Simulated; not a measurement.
# Calculated records

### 5-layer 1T-CdCl2 (AA) in a perpendicular field

The cell holds 15 atoms: 10 Cl and 5 Cd. Cell: a = 3.853 Å, b = 3.853 Å, c = 44.320 Å, α = 90.0°, β = 90.0°, γ = 120.0°. Regions: layer 1: 1T-CdCl2, 3 atoms (2 Cl and 1 Cd); layer 2: 1T-CdCl2, 3 atoms (2 Cl and 1 Cd); layer 3: 1T-CdCl2, 3 atoms (2 Cl and 1 Cd); layer 4: 1T-CdCl2, 3 atoms (2 Cl and 1 Cd); layer 5: 1T-CdCl2, 3 atoms (2 Cl and 1 Cd). Vacuum lies along c.

```yaml
method: plane-wave DFT, PBE-D3(BJ), built-in PAW (and 1 further level or step)
program: unnamed code
settings_of_one_run: cutoff 420 eV, 12×12×1 k-mesh, Fermi-Dirac occupations, smearing width 0.02585 eV, 5 layers, stack 5-layer 1T-CdCl2 (AA), PAW set soft 2
cost: 6 runs, 32 min in all on 4 threads of Arm Neoverse N1, shared host (the runs of this entry)
notes: The program’s warnings: xc potential rough in thin density. Semilocal functionals give gaps that are too small, and excitons are not included. Spin-orbit coupling is left out, which matters for the bands of elements this heavy.
gap_without_field: 3.61 eV
ionisation_energy_upper_face: 7.98 eV
electron_affinity_upper_face: 4.36 eV
equivalent_conductor_thickness_atoms_held: 19.7 Å
```

The induced dipole equals that of a perfect conductor 19.73 Å thick, while the outer atoms lie 26.32 Å apart; an out-of-plane ε follows only once a thickness t is chosen, by 1 − 1/ε = 19.73 Å / t. The gap goes from 3.61 eV to 1.62 eV at 0.3 V/Å. In a field the lowest empty level of a wide-gap layer can be a state in the vacuum, whose place depends on the cell.

[Logs are printed without paths, hosts, clocks, repeated set-up lines and the standing remarks that a program may print on its own settings, such as how far it seeks lower states.]

[Hosts, paths, dates, database ids (printed as entryN), source tags and the programs' standing remarks are cut or masked in the printed files.]

[Maps of the electrostatic potential energy from the program leave out the sawtooth potential of an applied field or a dipole correction, so their vacuum need not be flat; planar profiles and work functions include it.]
